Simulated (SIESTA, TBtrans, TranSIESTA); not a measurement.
# 5 layers of Nb in Li(100), on the host's in-plane sites (relaxed at zero bias, lead layers held): electron transport, part 3 of 5

Which level of theory is enough for the transmission of 5 layers of Nb in Li(100), on the host's in-plane sites (relaxed at zero bias, lead layers held)? The current runs along the third cell vector; the first and last atoms are layers of the leads.

SIESTA 5.4.2, TranSIESTA 5.4.2 and TBtrans 5.4.2; PBE, numerical atomic orbitals (DZP), PseudoDojo norm-conserving files converted to PSML; other levels are named step by step (the session's first sound run).

So far, conductance (G₀): step 5 (T(E) at 0 V, case PBE, DZP) 0.654. Also open channels of the lead: step 5 1.23.

### Step 6. Self-consistent junction, 0 V, case energy shift 0.02 Ry

This step: PBE, numerical atomic orbitals (DZP), PseudoDojo norm-conserving files converted to PSML; open system by non-equilibrium Green functions (TranSIESTA 5.4.2).

Changed here: energy shift 0.02 Ry. The energy shift sets how far the orbitals reach: a smaller one gives longer tails, which matter for tunnelling. The electrode was run again at this level first.

Input file DEV.fdf:

```
SystemLabel DEV
NumberOfAtoms 18
NumberOfSpecies 2
%block ChemicalSpeciesLabel
  1 3 Li
  2 41 Nb
%endblock ChemicalSpeciesLabel
LatticeConstant 1.0 Ang
%block LatticeVectors
  3.440000 0.000000 0.000000
  0.000000 3.440000 0.000000
  0.000000 0.000000 30.091030
%endblock LatticeVectors
AtomicCoordinatesFormat Ang
%block AtomicCoordinatesAndAtomicSpecies
  0.000000 0.000000 0.860000 1
  1.720000 1.720000 2.580000 1
  0.000000 0.000000 4.300000 1
  1.720000 1.720000 6.020000 1
  0.000000 0.000000 7.768866 1
  1.720000 1.720000 9.425368 1
  -0.000000 -0.000000 11.194770 2
  1.720000 1.720000 12.552947 2
  0.000000 0.000000 14.185385 2
  1.720000 1.720000 15.819419 2
  0.000000 0.000000 17.177027 2
  1.720000 1.720000 18.945535 1
  0.000000 0.000000 20.601996 1
  1.720000 1.720000 22.349368 1
  0.000000 0.000000 24.071030 1
  1.720000 1.720000 25.791030 1
  0.000000 0.000000 27.511030 1
  1.720000 1.720000 29.231030 1
%endblock AtomicCoordinatesAndAtomicSpecies
XC.Functional GGA
XC.Authors PBE
PAO.BasisSize DZP
PAO.EnergyShift 0.02 Ry
PAO.SplitNorm 0.15
Mesh.Cutoff 300 Ry
ElectronicTemperature 300 K
Spin non-polarized
MaxSCFIterations 200
SCF.MustConverge true
SCF.DM.Tolerance 0.002
SCF.H.Tolerance 0.03 eV
TS.SCF.DM.Tolerance 0.0001
TS.SCF.H.Tolerance 2.205e-04 Ry
SCF.Mixer.Method Pulay
SCF.Mixer.Weight 0.05
SCF.Mixer.History 10
WriteMullikenPop 1
PAO.Polarization.NonPerturbative true
%block kgrid.MonkhorstPack
  8 0 0 0.0
  0 8 0 0.0
  0 0 2 0.0
%endblock kgrid.MonkhorstPack
%block TS.Elecs
  Left
  Right
%endblock TS.Elecs
%block TS.Elec.Left
  HS ELEC.TSHS
  DM-init bulk
  chemical-potential Left
  semi-inf-direction -A3
  electrode-position 1
  bulk true
  Eta 0.0001 eV
  Out-of-core true
  tbt.Out-of-core false
%endblock TS.Elec.Left
%block TS.Elec.Right
  HS ELEC.TSHS
  DM-init bulk
  chemical-potential Right
  semi-inf-direction +A3
  electrode-position end -1
  bulk true
  Eta 0.0001 eV
  Out-of-core true
  tbt.Out-of-core false
%endblock TS.Elec.Right
%block TS.ChemPots
  Left
  Right
%endblock TS.ChemPots
%block TS.ChemPot.Left
  mu V/2
  contour.eq
    begin
      C-Left
      T-Left
    end
%endblock TS.ChemPot.Left
%block TS.Contour.C-Left
  part circle
  from -80.0 eV + V/2 to -10 kT + V/2
  points 40
  method g-legendre
%endblock TS.Contour.C-Left
%block TS.Contour.T-Left
  part tail
  from prev to inf
  points 10
  method g-fermi
%endblock TS.Contour.T-Left
%block TS.ChemPot.Right
  mu -V/2
  contour.eq
    begin
      C-Right
      T-Right
    end
%endblock TS.ChemPot.Right
%block TS.Contour.C-Right
  part circle
  from -80.0 eV - V/2 to -10 kT - V/2
  points 40
  method g-legendre
%endblock TS.Contour.C-Right
%block TS.Contour.T-Right
  part tail
  from prev to inf
  points 10
  method g-fermi
%endblock TS.Contour.T-Right
TS.Elecs.Neglect.Principal true
TS.Contours.Eq.Pole 2.5 eV
%block TS.Contours.nEq
  neq
%endblock TS.Contours.nEq
%block TS.Contour.nEq.neq
  part line
  from -|V|/2 - 5 kT to |V|/2 + 5 kT
  delta 0.02 eV
  method mid-rule
%endblock TS.Contour.nEq.neq
Diag.ParallelOverK true
SaveElectrostaticPotential true
DM.UseSaveDM true
SolutionMethod transiesta
TS.Voltage 0 eV
TS.SCF.dQ.Converge false
TS.Contours.nEq.Eta 0.005 eV
```

Started as:

```
OMP_NUM_THREADS=1 mpirun -n 4 siesta DEV.fdf > short.scf0.out
```

Log:

```text
[...]
initatomlists: Number of atoms, orbitals, and projectors:     18   173   194
siesta: k-grid: Number of k-points = 77
ts: Voltage                                         =    0.0000 Volts
Attempting to read DM, EDM from TSDE file... Failed...
Attempting to read DM from file... Failed...
InitMesh: MESH = 36 x 36 x 320 = 414720
[...]
iscf     Eharris(eV)        E_KS(eV)     FreeEng(eV)     dDmax    Ef(eV) dHmax(eV)
[...]
ts-scf:   34   -11134.673334   -11134.656420   -11134.656420  0.000201 -5.404708  0.006107
[...]
ts-scf:   36   -11134.661120   -11134.659529   -11134.659529  0.000048 -5.404708  0.003372
ts-q:    79.308    11.301     0.679    11.301     0.710 -0.276E-02
ts-scf:   37   -11134.662675   -11134.661092   -11134.661092  0.000043 -5.404708  0.002374
[...]
SCF Convergence by DM+H criterion
max |DM_out - DM_in|         :     0.0000432254
max |H_out - H_in|      (eV) :     0.0023739682
     Q(TS) - Q(dev)          :    -0.0027631004
SCF cycle converged after 37 iterations
Total charge                  [Q]  :    103.99724
Excess charge                [dQ]  : -2.76310E-03
siesta:         Total =  -11010.001812
siesta:         Fermi =      -5.404708
Job completed
```

Wall time 2.5 min (4 MPI ranks of Arm Neoverse V1, shared host); peak memory 0.89 GiB.

The open region is not held to a fixed charge; it ends 0.0028 electron under neutrality, which is small. The largest force on an atom between the electrode layers and over 3 Å from them is 0.32 eV/Å.

### Step 7. Transmission at zero bias, case energy shift 0.02 Ry

This step: PBE, numerical atomic orbitals (DZP), PseudoDojo norm-conserving files converted to PSML; open system by non-equilibrium Green functions (TBtrans 5.4.2).

Input file TBT.fdf:

```
TS.Voltage 0 eV
%block TBT.k
  14 0 0 0.0
  0 14 0 0.0
  0 0 1 0.0
%endblock TBT.k
%block TBT.Contour.line
  from -1.02 eV to 1.02 eV
  delta 0.04 eV
  method mid-rule
%endblock TBT.Contour.line
TBT.T.Bulk true
TBT.DOS.Gf true
TBT.T.Eig 0
TBT.Elecs.Eta 0.0001 eV
%include DEV.fdf
```

Started as:

```
OMP_NUM_THREADS=1 mpirun -n 4 tbtrans TBT.fdf > short.tbt0.out
```

Log:

```text
[set-up: chosen lines alone; mixer, timer, moment and ruler lines and repeats of a warning are left out throughout]
                           *  WELCOME TO TBtrans  *
reinit: Reading from file TBT.fdf
reinit: System Label: DEV
tbt: Number of transport k-points = 100
tbt: Electronic temperature (reference)             =  300.0000 K
tbt: No applied bias
tbt:           >> Electrodes <<
tbt: >> Left
tbt:   Chemical shift                               =    0.000000 eV
tbt:   Electronic temperature                       =  300.000000 K
[...]
tbt:   Electronic temperature                       =  300.000000 K
tbt:   Electrode self-energy imaginary Eta          =  0.1000E-03 eV
ts:              >> TBtrans contour <<
 Left principal cell is perfect!
 Right principal cell is perfect!
Region (10): [A]-device
  [ 5 -- 14 ]
  [ 1 -- 4 ]
  [ 5 -- 8 ]
  [ 15 -- 18 ]
  [ 11 -- 14 ]
Region (3): [TRI] device region
tbt: [memory] sum of electrode and sparse: 2.940 MB
tbt: Estimated file size of DEV.TBT.nc: 3.431 MB
[...]
Currents (ensure entire Fermi function window):
Left -> Right, V [V] / I [A]:  0.00000     V /  0.00000     A
Left -> Right, V [V] / P [W]:  0.00000     V /  0.00000     W
```

Elapsed: 7.6 s, on 4 MPI ranks; peak memory 0.16 GiB.

One spin. The transmission by energy, zero at the Fermi level:

| energy (eV) | transmission |
| --- | --- |
| -1.000 | 0.390 |
| -0.960 | 0.395 |
| -0.920 | 0.476 |
| -0.880 | 0.475 |
| -0.840 | 0.413 |
| -0.800 | 0.395 |
| -0.720 | 0.344 |
| -0.680 | 0.342 |
| -0.640 | 0.404 |
| -0.560 | 0.496 |
| -0.520 | 0.497 |
| -0.440 | 0.464 |
| -0.400 | 0.516 |
| -0.360 | 0.514 |
| -0.280 | 0.545 |
| -0.240 | 0.594 |
| -0.200 | 0.594 |
| -0.120 | 0.625 |
| -0.080 | 0.602 |
| -0.040 | 0.627 |
| 0.000 | 0.666 |
| 0.040 | 0.667 |
| 0.080 | 0.702 |
| 0.120 | 0.597 |
| 0.200 | 0.616 |
| 0.240 | 0.617 |
| 0.280 | 0.701 |
| 0.360 | 0.547 |
| 0.400 | 0.547 |
| 0.440 | 0.518 |
| 0.520 | 0.482 |
| 0.560 | 0.517 |
| 0.600 | 0.548 |
| 0.640 | 0.543 |
| 0.680 | 0.510 |
| 0.720 | 0.467 |
| 0.800 | 0.411 |
| 0.840 | 0.387 |
| 0.880 | 0.370 |
| 0.960 | 0.331 |
| 1.000 | 0.401 |

The conductance is 0.653 G0, within 0.5 % of that of the case PBE, DZP. Per area that is a resistance of 0.00234 Ω µm², or 1.09 fΩ m² once the contact resistance of the lead's 1.225 channels (thermal mean) is taken off.

### Step 8. Self-consistent junction, 0 V

This step: PBE, numerical atomic orbitals (TZP), PseudoDojo norm-conserving files converted to PSML; open system by non-equilibrium Green functions (TranSIESTA 5.4.2).

Changed here: basis TZP, energy shift 0.002 Ry. A smaller basis is cheaper as a rule and a larger one more complete; the conductance shows what that is worth. The electrode was run again at this level first.

Changes to DEV.fdf since step 6:

```diff
@@ -36,4 +36,4 @@
 XC.Authors PBE
-PAO.BasisSize DZP
-PAO.EnergyShift 0.02 Ry
+PAO.BasisSize TZP
+PAO.EnergyShift 0.002 Ry
 PAO.SplitNorm 0.15
```

Started as:

```
OMP_NUM_THREADS=1 mpirun -n 4 siesta DEV.fdf > long.scf0.out
```

Log:

```text
[set-up: chosen lines alone; mixer, timer, moment and ruler lines and repeats of a warning are left out throughout]
                           *  WELCOME TO SIESTA  *
reinit: Reading from file DEV.fdf
reinit: System Label: DEV
Semicore shell(s) with  2 electrons included in the valence for Li
Semicore shell(s) with  8 electrons included in the valence for Nb
# WARNING: This information might be incomplete!
siesta: System type = bulk
initatomlists: Number of atoms, orbitals, and projectors:     18   216   194
redata: Spin configuration                          = none
redata: Mesh Cutoff                                 =   300.0000 Ry
redata: Max. number of SCF Iter                     =      200
Total number of electrons:   104.000000
siesta: k-grid: Number of k-points = 77
Electrode: Left has very few k-points in the semi-infinite direction, at least 20 is recommended.
ts: Voltage                                         =    0.0000 Volts
ts: Electronic temperature                          =  300.000000 K
ts: Solution method                                 =    BTD
ts:           >> Electrodes <<
ts: >> Left
ts:   Semi-infinite direction for electrode         = negative wrt. E3
ts:   Chemical shift                                =    0.000000 eV
ts:   Electronic temperature                        =  300.000000 K
ts:   Bulk H, S in electrode region                 =    T
ts: >> Right
ts:   Semi-infinite direction for electrode         = positive wrt. E3
ts:   Chemical shift                                =    0.000000 eV
ts:   Electronic temperature                        =  300.000000 K
ts:   Bulk H, S in electrode region                 =    T
ts:            >> Residual contour <<
ts:    Number of poles                              =   16
ts:          >> Equilibrium contour <<
 Left principal cell is extending out with 692 elements:
    Atom 4 connects with atom 1
    Orbital 27 connects with orbital 6
    Hamiltonian value: |H(27,2750)|@R=2 =  0.133     eV
    Overlap          :  S(27,2750)|@R=2 = -0.617E-02
 Right principal cell is extending out with 692 elements:
    Atom 1 connects with atom 4
    Orbital 6 connects with orbital 27
    Hamiltonian value: |H(6,4143)|@R=-2 =  0.133     eV
    Overlap          :  S(6,4143)|@R=-2 = -0.617E-02
Attempting to read DM, EDM from TSDE file... Failed...
Attempting to read DM from file... Failed...
transiesta: Initialization run using siesta
InitMesh: MESH = 36 x 36 x 320 = 414720
InitMesh: Mesh cutoff (required, used) =   300.000   302.684 Ry
[...]
iscf     Eharris(eV)        E_KS(eV)     FreeEng(eV)     dDmax    Ef(eV) dHmax(eV)
   scf:    1    -8910.950822   -10342.818499   -10342.851825  1.075731 -6.323732344.674483
   scf:    2     1095.476423    -7912.650719    -7912.667917  4.251738-18.604086756.650666
   scf:    3   -11640.337312   -10209.385761   -10209.413953  3.487210 -9.418599381.386558
   scf:    4   -10218.784877   -10214.088735   -10214.116818  0.001559 -9.410497380.288179
   scf:    5   -10914.647822   -10594.412015   -10594.428000  0.194150 -8.536014275.608989
[... further lines left out ...]
ts-scf:  198     4250.122839     2572.730280     2572.730280********** -7.150323**********
ts-q:    84.050    11.228   -17.490    11.228    -3.994 -0.182E+02
ts-scf:  199    -9739.947077    -5674.254772    -5674.254772********** -7.150323770.814545
ts-q:    92.572    11.228    -8.709    11.228    -9.654 -0.656E+01
ts-scf:  200    -4725.021712    -5557.012323    -5557.012323********** -7.150323868.342388
SCF_NOT_CONV: SCF did not converge in maximum number of steps (required).
[...]
Stopping Program from Node:    0
```

It took 29 min on 4 MPI ranks; peak memory 1.4 GiB.

The run stopped without converging, so none of its numbers is a property of the system.

The cycle did not converge within its cap.

### Step 9. The junction at zero bias, case basis SZ

This step: PBE, numerical atomic orbitals (SZ), PseudoDojo norm-conserving files converted to PSML; open system by non-equilibrium Green functions (TranSIESTA 5.4.2).

Changed here: basis SZ. A smaller basis is cheaper as a rule and a larger one more complete; the conductance shows what that is worth. The electrode was run again at this level first.

Changes to DEV.fdf since step 8:

```diff
@@ -36,4 +36,4 @@
 XC.Authors PBE
-PAO.BasisSize TZP
-PAO.EnergyShift 0.002 Ry
+PAO.BasisSize SZ
+PAO.EnergyShift 0.01 Ry
 PAO.SplitNorm 0.15
```

Started as:

```
OMP_NUM_THREADS=1 mpirun -n 4 siesta DEV.fdf > sz.scf0.out
```

Log:

```text
[...]
initatomlists: Number of atoms, orbitals, and projectors:     18    76   194
siesta: k-grid: Number of k-points = 77
ts: Voltage                                         =    0.0000 Volts
Attempting to read DM, EDM from TSDE file... Failed...
Attempting to read DM from file... Failed...
InitMesh: MESH = 36 x 36 x 320 = 414720
[...]
iscf     Eharris(eV)        E_KS(eV)     FreeEng(eV)     dDmax    Ef(eV) dHmax(eV)
[...]
ts-scf:   11   -11130.245181   -11130.231755   -11130.231755  0.000548 -4.987046  0.095836
[...]
ts-scf:   13   -11130.246230   -11130.262183   -11130.262183  0.000576 -4.987046  0.002375
ts-q:    80.513    12.396    -0.473    12.396    -0.440 -0.391E-02
ts-scf:   14   -11130.261610   -11130.261905   -11130.261905  0.000044 -4.987046  0.001871
[...]
SCF Convergence by DM+H criterion
max |DM_out - DM_in|         :     0.0000442456
max |H_out - H_in|      (eV) :     0.0018708708
     Q(TS) - Q(dev)          :    -0.0039105682
SCF cycle converged after 14 iterations
Total charge                  [Q]  :    103.99609
Excess charge                [dQ]  : -3.91057E-03
siesta:         Total =  -11004.170207
siesta:         Fermi =      -4.987046
Job completed
```

Elapsed: 20 s, on 4 MPI ranks; peak memory 0.76 GiB.

The open region is not held to a fixed charge; it ends 0.0039 electron under neutrality, which is small.

### Step 10. T(E) at 0 V, case basis SZ

This step: PBE, numerical atomic orbitals (SZ), PseudoDojo norm-conserving files converted to PSML; open system by non-equilibrium Green functions (TBtrans 5.4.2).

TBT.fdf is that of step 7.

Started as:

```
OMP_NUM_THREADS=1 mpirun -n 4 tbtrans TBT.fdf > sz.tbt0.out
```

Log:

```text
[set-up: chosen lines alone; mixer, timer, moment and ruler lines and repeats of a warning are left out throughout]
                           *  WELCOME TO TBtrans  *
reinit: Reading from file TBT.fdf
reinit: System Label: DEV
tbt: Number of transport k-points = 100
tbt: Electronic temperature (reference)             =  300.0000 K
tbt: No applied bias
tbt:           >> Electrodes <<
tbt: >> Left
tbt:   Chemical shift                               =    0.000000 eV
tbt:   Electronic temperature                       =  300.000000 K
[...]
Overlap          :  S(8,786)|@R=2 =  0.141E-05
 Right principal cell is extending out with 4 elements:
    Atom 1 connects with atom 4
    Orbital 2 connects with orbital 8
    Hamiltonian value: |H(2,1184)|@R=-2 =  0.505E-03 eV
    Overlap          :  S(2,1184)|@R=-2 =  0.141E-05
Region (10): [A]-device
  [ 5 -- 14 ]
  [ 1 -- 4 ]
  [ 5 -- 9 ]
  [ 15 -- 18 ]
  [ 10 -- 14 ]
Region (3): [TRI] device region
tbt: [memory] sum of electrode and sparse: 568.555 kB
tbt: Estimated file size of DEV.TBT.nc: 1.544 MB
[...]
Currents (ensure entire Fermi function window):
Left -> Right, V [V] / I [A]:  0.00000     V /  0.00000     A
Left -> Right, V [V] / P [W]:  0.00000     V /  0.00000     W
```

The job ended after 2.3 s (4 MPI ranks; peak memory 0.17 GiB).

One spin. Table of transmission by energy, zero at the Fermi level:

| energy (eV) | transmission |
| --- | --- |
| -1.000 | 0.406 |
| -0.960 | 0.463 |
| -0.880 | 0.508 |
| -0.840 | 0.582 |
| -0.800 | 0.565 |
| -0.720 | 0.627 |
| -0.680 | 0.602 |
| -0.640 | 0.574 |
| -0.560 | 0.625 |
| -0.520 | 0.624 |
| -0.440 | 0.693 |
| -0.400 | 0.722 |
| -0.360 | 0.762 |
| -0.280 | 0.790 |
| -0.240 | 0.768 |
| -0.200 | 0.785 |
| -0.120 | 0.777 |
| -0.080 | 0.751 |
| -0.040 | 0.741 |
| 0.000 | 0.727 |
| 0.040 | 0.729 |
| 0.080 | 0.741 |
| 0.120 | 0.796 |
| 0.200 | 0.743 |
| 0.240 | 0.760 |
| 0.280 | 0.739 |
| 0.360 | 0.708 |
| 0.400 | 0.711 |
| 0.440 | 0.704 |
| 0.520 | 0.590 |
| 0.560 | 0.569 |
| 0.640 | 0.569 |
| 0.680 | 0.607 |
| 0.720 | 0.646 |
| 0.800 | 0.705 |
| 0.840 | 0.697 |
| 0.880 | 0.706 |
| 0.960 | 0.669 |
| 1.000 | 0.699 |

The conductance is 0.736 G0, 13 % over that of the case PBE, DZP. Per area that is a resistance of 0.00208 Ω µm², or 0.776 fΩ m² once the contact resistance of the lead's 1.175 channels (thermal mean) is taken off.

### Step 11. The junction at zero bias, case two zetas on s and p semicore shells

This step: PBE, numerical atomic orbitals (DZP), PseudoDojo norm-conserving files converted to PSML; open system by non-equilibrium Green functions (TranSIESTA 5.4.2).

Changed here: two zetas on s and p semicore shells. A second zeta on the semicore shells lowers the energy and can shift d bands. The electrode was run again at this level first.

Changes to DEV.fdf since step 9:

```diff
@@ -36,3 +36,3 @@
 XC.Authors PBE
-PAO.BasisSize SZ
+PAO.BasisSize DZP
 PAO.EnergyShift 0.01 Ry
@@ -53,2 +53,13 @@
 PAO.Polarization.NonPerturbative true
+%block PAO.Basis
+Nb 4
+  n=4 0 2
+    0.0 0.0
+  n=5 0 2 P 1
+    0.0 0.0
+  n=4 1 2
+    0.0 0.0
+  n=4 2 2
+    0.0 0.0
+%endblock PAO.Basis
 %block kgrid.MonkhorstPack
```

Started as:

```
OMP_NUM_THREADS=1 mpirun -n 4 siesta DEV.fdf > semicore.scf0.out
```

Log:

```text
[...]
initatomlists: Number of atoms, orbitals, and projectors:     18   193   194
siesta: k-grid: Number of k-points = 77
ts: Voltage                                         =    0.0000 Volts
Attempting to read DM, EDM from TSDE file... Failed...
Attempting to read DM from file... Failed...
InitMesh: MESH = 36 x 36 x 320 = 414720
[...]
iscf     Eharris(eV)        E_KS(eV)     FreeEng(eV)     dDmax    Ef(eV) dHmax(eV)
[...]
ts-scf:   26   -11137.267933   -11137.261004   -11137.261004  0.000963 -6.060470  0.004244
[...]
ts-scf:   28   -11137.254867   -11137.254034   -11137.254034  0.000180 -6.060470  0.001383
ts-q:    79.337    11.307     0.664    11.307     0.690 -0.196E-02
ts-scf:   29   -11137.254027   -11137.254022   -11137.254022  0.000041 -6.060470  0.001375
[...]
SCF Convergence by DM+H criterion
max |DM_out - DM_in|         :     0.0000410140
max |H_out - H_in|      (eV) :     0.0013747667
     Q(TS) - Q(dev)          :    -0.0019556261
SCF cycle converged after 29 iterations
Total charge                  [Q]  :    103.99804
Excess charge                [dQ]  : -1.95563E-03
siesta:         Total =  -11016.291279
siesta:         Fermi =      -6.060470
Job completed
```

The job ended after 3.2 min (4 MPI ranks; peak memory 1 GiB).

The open region is not held to a fixed charge; it ends 0.0020 electron under neutrality, which is small.

(Continued in part 4 of 5.)

[Logs are printed without paths, hosts, clocks, repeated set-up lines and the standing remarks that a program may print on its own settings, such as how far it seeks lower states.]

[Hosts, paths, dates, database ids (printed as entryN), source tags and the programs' standing remarks are cut or masked in the printed files.]

[The hand estimate by Mott's formula is printed only where it lies within 25 % of the full integral.]
